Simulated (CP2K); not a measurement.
Consider aniline at its PBE geometry (Å).

```xyz
14

N     2.2829   -0.3289    0.2924
C     0.9089   -0.1334    0.1153
C     0.2952    1.0544    0.5544
C    -1.0824    1.2278    0.4268
C    -1.8800    0.2259   -0.1369
C    -1.2737   -0.9580   -0.5701
C     0.1038   -1.1411   -0.4467
H     2.7078   -1.0140   -0.3250
H     2.8357    0.5205    0.3575
H     0.9074    1.8418    0.9978
H    -1.5355    2.1584    0.7705
H    -2.9555    0.3663   -0.2363
H    -1.8790   -1.7498   -1.0124
H     0.5645   -2.0699   -0.7874
```

Method: CP2K XAS_TDP, all-electron GAPW, PBEh(45%), aug-cc-pVDZ, TDA, GW2X-corrected core level, no relativity.

Where do the C K-edge lines lie, and how strong are they?

Leading lines: C2 288.37 eV, C3 287.23 eV, C4 287.18 eV and C5 287.38 eV. The leading line of an atom is its first one with 35 % of the strongest within 2.5 eV of its lowest line over the strength cut. Core ionisation energies at this level: C3 291.47, C4 291.73, C2 292.82 and C5 291.36 eV.

The first six lines of each atom with a strength over 0.0015:

```csv
atom,energy (eV),states,"strength, one atom",above the computed threshold
C2 (bonded to 2 C and N),288.37,1,0.0605,
,291.86,2,0.0030,
,292.51,1,0.0039,
,293.31,2,0.0035,yes
,293.92,1,0.0020,yes
,294.32,1,0.0081,yes
"C3 (bonded to 2 C and H), 2 alike",287.23,1,0.0449,
,289.58,1,0.0106,
,290.35,1,0.0021,
,290.63,1,0.0017,
,291.13,1,0.0019,
,291.44,1,0.0020,
"C4 (bonded to 2 C and H), 2 alike",287.18,1,0.0524,
,289.92,1,0.0102,
,291.71,1,0.0035,
,291.75,1,0.0029,yes
,292.75,1,0.0066,yes
,293.58,1,0.0019,yes
C5 (bonded to 2 C and H),287.38,1,0.0491,
,289.61,1,0.0091,
,291.39,1,0.0026,yes
,291.41,1,0.0020,yes
,292.26,1,0.0043,yes
,292.44,1,0.0053,yes
```

Lines are vertical, at one geometry, with no vibrational structure. GW2X ionisation energies and lines can be off by 1 to 2 eV either way, and a good line position may hide errors that cancel. These values hold no scalar relativity, about 0.1 eV for C 1s. Rydberg lines, and the discretised continuum above threshold, depend on the basis and the box.

Cost of the run (CP2K, core-level spectrum, PBEh(45%), all-electron, C6H7N, 14 atoms, basis aug-cc-pVDZ): 35 s of wall time on 4 threads of Arm Neoverse V1, shared host.

[Banner, clock and machine lines of the logs are left out without a mark of their own.]

[Logs are printed without paths, hosts, clocks, repeated set-up lines and the standing remarks that a program may print on its own settings, such as how far it seeks lower states.]

[Hosts, paths, dates, database ids (printed as entryN), source tags and the programs' standing remarks are cut or masked in the printed files.]
